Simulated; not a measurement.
# Quasiparticle gap of Ge2H (hydrogen-terminated (001) film, symmetric dihydride, 8 layers)

How far does one-shot GW move the PBEsol gap of Ge2H (hydrogen-terminated (001) film, symmetric dihydride, 8 layers)?

Calculated with an electronic-structure code; PBEsol, then G0W0 on it, plane waves, PAW.

### Step 1. The structure

The cell holds 12 atoms: 8 Ge and 4 H. Its edges and angles: a = 4.001 Å, b = 4.001 Å, c = 46.600 Å, α = 90.0°, β = 90.0°, γ = 90.0°. It derives from Ge. Vacuum lies along c.

The structure was relaxed with PBEsol (ions only). The runs that relaxed it are not among those shown. The Coulomb interaction is cut off across the vacuum.

The logs state that the PAW files were generated under PBE.

### Step 2. Bands along the symmetry lines

Levels along a band path and on the mesh show where this functional puts the band edges.

This step: DFT, PBEsol, plane waves, PAW; PAW set soft_1.

File input.yaml:

```yaml
crystal:
  lattice:
    - [4.000810168, 0.0, 0.0]
    - [0.0, 4.000810168, 0.0]
    - [0.0, 0.0, 46.6]
  atoms:
    - { symbol: Ge, position: [0.0, 0.0, 0.3945543886] }
    - { symbol: Ge, position: [1.0, 0.5, 0.4242338144] }
    - { symbol: Ge, position: [0.5, 0.5, 0.454530241] }
    - { symbol: Ge, position: [0.5, 1.0, 0.4848297431] }
    - { symbol: Ge, position: [0.0, 0.0, 0.5151702569] }
    - { symbol: Ge, position: [1.0, 0.5, 0.545469759] }
    - { symbol: Ge, position: [0.5, 0.5, 0.5757661856] }
    - { symbol: Ge, position: [0.5, 1.0, 0.6054456114] }
    - { symbol: H, position: [0.3047525499, 1.0, 0.3744762731] }
    - { symbol: H, position: [0.6952474501, 1.0, 0.3744762731] }
    - { symbol: H, position: [0.1952474501, 1.0, 0.6255237269] }
    - { symbol: H, position: [0.8047525499, 0.0, 0.6255237269] }
  periodic: [true, true, false]
kpoints:
  mp_grid: { grid: [6, 6, 1] }
  band_path:
    path: [[0, 0, 0], [0.5, 0, 0], [0.5, 0.5, 0], [0, 0.5, 0], [0, 0, 0]]
    npoints: 10
hamiltonian:
  xc: pbesol
  pseudopotentials: { kind: paw, paw: { folder: soft_1 }, xc_functional: pbe }
scf:
  occupations: { method: fermi_dirac, width: 0.02 }
  n_extra_bands: 8
output:
  eigenvalues: true
  write_density: true
  write_potential: true
  elf: true
  volumetric_format: npy
```

The run is started by

```bash
dft run input.yaml --threads 3 --pin off --max-ram 92160MiB --backend cuda --events-out ev --progress --plain --runs-dir out --devices 1 --max-vram 13GiB
```

Numbers of over 12 decimals in the logs are rounded to 6 here.

The log of the run:

```text
scf.n_extra_bands = 8 over 58 filled bands (N_el = 116.0): the run solves 66 bands
GPUs: using 1 of 1 available (devices: 1).
Engine: dft, x86_64-unknown-linux-gnu
Pseudopotentials: kind: paw
Pseudopotential: Ge, paw, valence charge 14, recommended cutoff 420 eV (normal), soft_1/Ge.paw
Pseudopotential: H, paw, valence charge 1, recommended cutoff 420 eV (normal), soft_1/H.paw
Functional definition: PBEsol
  exchange = pbesol_x
  correlation = pbesol_c
device memory: the entry about to start is reckoned to put 6.9 GiB on a device that reports 39.7 GiB free (of which the cap on the GPU budget leaves the run 13.0 GiB)
GPU FFT provider: cuFFT
GPU libraries: cuBLAS 13.8.2, cuFFT 12.4.0, cuSOLVER 12.3.4
Crystal: 12 atoms, lattice volume = 745.902 Å³
Basis set: ecut = 420 eV, 14603 PW (Γ)
Bands: 66, of which v1, the nominal top of the filled ones, is band 58 counted from 1 (57 counted from 0)
Symmetry: 8 space group operations
Space group: Pmma (ITA 51), of the structure as read, at distance tolerance 9.1e-5 Å
k-points: 16 of 36
Non-local potential: Ge, projectors of the file, l = 0: 2, l = 1: 2, l = 2: 3, l = 3: 1
Non-local potential: H, projectors of the file, l = 0: 2, l = 1: 1
PAW form: soft (Blöchl's): semilocal exchange-correlation on the pseudo side does not see the compensation charge
PAW frozen core: Ge, regenerated for the run's functional, and the local potential with it (the file was generated under x = pbe(κ = 0.804, μ = 0.219515), c = pbe(β = 0.066725))
PAW one-centre angular grid: Ge, 590 points (default); XC on 64 Gauss nodes
PAW one-centre angular grid: H, 110 points (default); XC on 64 Gauss nodes
Initial density: superposition of atomic densities (neutral atoms: chi_scale 0, normalization atom)
Initial wavefunctions: pseudopotential atomic-orbital guess
GPU buffer pool allocated for 233280 grid points (all kernels)
GPU transforms: local potential and band sums: pruned to the plane-wave sphere, on 27×27×320
Functional: x = pbesol(κ = 0.804, μ = 0.123457), c = pbesol(β = 0.046)
SCF iter   1: F=—  HF=-34090.429207 eV  |F-HF|=—  |Δ(HF+E_count)|=         —  Δρ=2.62e-2  dr2=4.32e0  ethr=3.10e-3  ⟨swp⟩=10.1  Hψ=4796  notcnv=0
preconditioner: auto → Resta (q_TF=auto, 2.001 Å⁻¹)  ε∞=1.5  [insulator: Δε(μ)=0.990 eV  Ē_g=21.232 eV  σ=0.020 eV  W_gap=1.00  n_scr=104 (ndim 8)  ℏωp=14.6 eV  f_vac=0.694  D(μ)=0.00/eV (n_scr^D=0)  ε∞_Penn≈1.5  vacuum switching on, ρ_ref=3.3e-2 e/Å³]
SCF iter   2: F=—  HF=-34089.506222 eV  |F-HF|=—  |Δ(HF+E_count)|=   9.23e-1  Δρ=1.15e-2  dr2=1.10e0  ethr=3.10e-3  ⟨swp⟩=3.0  Hψ=1540  notcnv=0  defer=51
SCF iter   3: F=—  HF=-34089.961277 eV  |F-HF|=—  |Δ(HF+E_count)|=   4.55e-1  Δρ=6.55e-3  dr2=5.35e0  ethr=9.51e-4  ⟨swp⟩=4.6  Hψ=2132  notcnv=0  defer=44  recentre
SCF iter   4: F=—  HF=-34089.280975 eV  |F-HF|=—  |Δ(HF+E_count)|=   6.80e-1  Δρ=1.56e-3  dr2=2.76e-2  ethr=9.51e-4  ⟨swp⟩=3.9  Hψ=1581  notcnv=0  defer=54
SCF iter   5: F=—  HF=-34089.278375 eV  |F-HF|=—  |Δ(HF+E_count)|=   2.60e-3  Δρ=7.40e-4  dr2=1.78e-3  ethr=2.38e-5  ⟨swp⟩=3.2  Hψ=1689  notcnv=0  defer=56
SCF iter   6: F=—  HF=-34089.279146 eV  |F-HF|=—  |Δ(HF+E_count)|=   7.71e-4  Δρ=1.50e-4  dr2=1.67e-4  ethr=1.54e-6  ⟨swp⟩=2.8  Hψ=1614  notcnv=0  defer=56
SCF iter   7: F=—  HF=-34089.279135 eV  |F-HF|=—  |Δ(HF+E_count)|=   1.15e-5  Δρ=3.03e-5  dr2=6.33e-6  ethr=1.44e-7  ⟨swp⟩=3.8  Hψ=2275  notcnv=0  defer=56
SCF iter   8: F=—  HF=-34089.279414 eV  |F-HF|=—  |Δ(HF+E_count)|=   2.79e-4  Δρ=1.13e-5  dr2=8.53e-7  ethr=5.45e-9  ⟨swp⟩=2.4  Hψ=1949  notcnv=0  defer=56
SCF iter   9: F=-34089.279414 eV  HF=-34089.279414 eV  |F-HF|=4.47e-8  |Δ(HF+E_count)|=   8.40e-7  Δρ=2.57e-6  dr2=4.95e-8  ethr=8.62e-11  ⟨swp⟩=13.1  Hψ=5607  notcnv=0
SCF 1 converged in 9 iterations: F = -34089.279414 eV  dr2 = 4.95e-8
  greatest PAW one-centre occupation: 0.998 electrons in one spin orbital (limit 2), on the Ge atom at site 7 (counted from 0), in its partial waves of l = 2
device memory: the entry about to start is reckoned to put 5.1 GiB on a device that reports 50.0 GiB free (of which the cap on the GPU budget leaves the run 12.9 GiB)
NSCF: frozen V_eff on 41 k-points
WARN: The output density's exchange-correlation potential varies sharply where the density is thin. Do not read a vacuum level from v_tot or v_xc, or from such a field of the output density. On a cell that repeats whose density bears no net charge and no dipole along the vacuum's axis use v_es (v_loc + v_h of the components); under efield.dipole_correction with no amplitude use v_es + v_field, which holds any externa [...]
SCF converged after 9 iterations
Free energy (F): -34089.279414 eV
Harris-Foulkes:  -34089.279414 eV  (|F-HF|=4.47e-8)
Internal energy: -34089.279414 eV  (E = F + TS)
E sigma→0 (E₀):  -34089.279414 eV
Fermi energy:    -4.060473 eV
--- Per-component energies (eV) ---
  E_band       = -2652.622743
  E_kinetic    = 796.297027
  E_local      = -608800.220874  (includes V_loc(G=0)·N_el)
  E_nonlocal   = 1761.492345
  E_hartree    = 303249.370043
  E_xc         = -602.537798
  E_vxc        = -565.323984  (∫ρ·V_xc dr)
  E_paw        = -15785.504442  (= ΣΔE_a)
  E_vpaw       = -2343.661334  (= ΣTr[D̂ρ^β])
  E_aug_tail   = -0.003549  (compensation charges beyond the density's cutoff)
  E_ewald      = 285284.484332
  E_core_change = 7.343502  (= ΣΔE_core)
  E_smearing   = -0.000000  (= −TS)
  E_closure    = -0.000000  (closes the sum)
  Σ components = -34089.279414   (vs F -34089.279414, Δ=0.00e0)
--- Band table (eV; the first three rows and the last of 16) ---
  k-point 0: bands = [... 54 lower, -5.5489, -5.5031, -4.5826, -4.5714, -3.5579, -3.4156, -3.3963, -2.8054, ... 4 higher]
  k-point 1: bands = [... 54 lower, -5.8517, -5.5246, -5.1937, -4.6647, -3.0898, -2.8525, -2.8133, -1.9641, ... 4 higher]
  k-point 2: bands = [... 54 lower, -6.0777, -5.9719, -5.5073, -5.0070, -3.2527, -3.2427, -2.6694, -1.5488, ... 4 higher]
  k-point 15: bands = [... 54 lower, -7.3503, -7.3503, -7.3371, -7.3371, -2.8991, -2.8991, -2.7629, -2.7629, ... 4 higher]
  ° read free of the cell's end (the report's vacuum.weakly_bound_levels)
```

It took 11 s on 1 × NVIDIA H100 80GB HBM3 (shared by 6 runs) with 3 threads of AMD EPYC 7R13 (Zen 3), shared host; peak memory 1.3 GiB.

Numbers from this step:

```yaml
filled_bands: 58
gap: 1.014 eV
valence_top_at: Γ
conduction_bottom_at: Γ
least_direct_gap: 1.014 eV
cell_height: 46.60 Å
thickness_between_outer_atoms: 11.70 Å
ionisation_potential_top_face: 4.571 eV
electron_affinity_top_face: 3.558 eV
```

Over mesh and path the gap is 1.014 eV, direct, at k = Γ. The program's warnings for this run: xc potential rough in thin density.

Electronic bands along the path, in eV, zero at the top of the highest nominally filled band:

| point | band 55 | band 56 | band 57 | band 58 | band 59 | band 60 | band 61 | band 62 |
| --- | --- | --- | --- | --- | --- | --- | --- | --- |
| Γ | -0.98 | -0.93 | -0.01 | 0.00 | 1.01 | 1.16 | 1.18 | 1.77 |
| halfway | -1.22 | -0.84 | -0.78 | -0.19 | 1.46 | 1.66 | 1.73 | 2.02 |
| X | -1.02 | -1.02 | -0.92 | -0.92 | 1.22 | 1.22 | 2.25 | 2.25 |
| halfway | -2.38 | -2.38 | -1.90 | -1.90 | 2.11 | 2.11 | 2.38 | 2.38 |
| S | -2.78 | -2.78 | -2.77 | -2.77 | 1.67 | 1.67 | 1.81 | 1.81 |
| halfway | -2.45 | -2.35 | -1.96 | -1.93 | 2.24 | 2.30 | 2.37 | 2.48 |
| Y | -1.64 | -1.02 | -1.01 | -0.97 | 1.07 | 1.22 | 2.04 | 3.24 |
| halfway | -1.48 | -0.96 | -0.94 | -0.23 | 1.52 | 1.54 | 1.71 | 2.85 |
| Γ | -0.98 | -0.93 | -0.01 | 0.00 | 1.01 | 1.16 | 1.18 | 1.77 |

ELF in the ca plane at fractional y = 0.000, with atoms of Ge and H within 0.2 Å of it. It is the smooth field of the valence electrons, not physical close to the nuclei.

Ten even steps from '0' (0.00 × 1e-1) to '9' (9.97 × 1e-1), each cell a mean:
```
00001354221343100000136775200000000000000000
00013566433442000012379999730000000000000000
00234467654321000133469999841000000000000000
01343335654210001344335898620000000000000000
02442223542000001443222454200000000000000000
12442423442000001443232443100000000000000000
02443224553100001343224676410000000000000000
01234456764310000234457999741000000000000000
00123567544431000023479999841000000000000000
00012465322443100001258998510000000000000000
00001344242343100000013432100000000000000000
```
Columns run along c (16.0 Å, from fractional 0.44 to 0.79 of the cell), rows up along a (4.0 Å). Atoms in or near the plane, at fractional coordinates: Ge at (0.48, 0.50), Ge at (0.52, 0.00), Ge at (0.61, 0.50), H at (0.63, 0.20), H at (0.63, 0.80).

Valence density in the ca plane at fractional y = 0.000, with atoms of Ge and H within 0.2 Å of it. It is the smooth field of the valence electrons, not physical close to the nuclei.

Ten steps, logarithmic in the rise over the least value, from '0' (0 e/Å³) to '9' (36 e/Å³), each cell a mean:
```
00000012687210000000001110000000000000000000
00000011343100000000012321000000000000000000
00001111111000000000112321000000000000000000
00012432110000000012343210000000000000000000
00125873100000000014785210000000000000000000
00126984100000000014896210000000000000000000
00014652100000000012664210000000000000000000
00011222111000000001222220000000000000000000
00000111222100000000012321000000000000000000
00000012465210000000001210000000000000000000
00000012798310000000000100000000000000000000
```
Columns run along c (16.0 Å, from fractional 0.44 to 0.79 of the cell), rows up along a (4.0 Å). Atoms in or near the plane, at fractional coordinates: Ge at (0.48, 0.50), Ge at (0.52, 0.00), Ge at (0.61, 0.50), H at (0.63, 0.20), H at (0.63, 0.80).

(Continued in part 2 of 2.)

[Paths, hosts, dates, memory and timing lines, banners, echoed tables and standing remarks are left out of the program output.]

[Logs are printed without paths, hosts, clocks, repeated set-up lines and the standing remarks that a program may print on its own settings, such as how far it seeks lower states.]

[Runs of the session that timed out or met a known fault of the program may be left out.]

[Cells called generated may have been cut or substituted from an entry of the Crystallography Open Database or the Materials Project.]

[Hosts, paths, dates, database ids (printed as entryN), source tags and the programs' standing remarks are cut or masked in the printed files.]
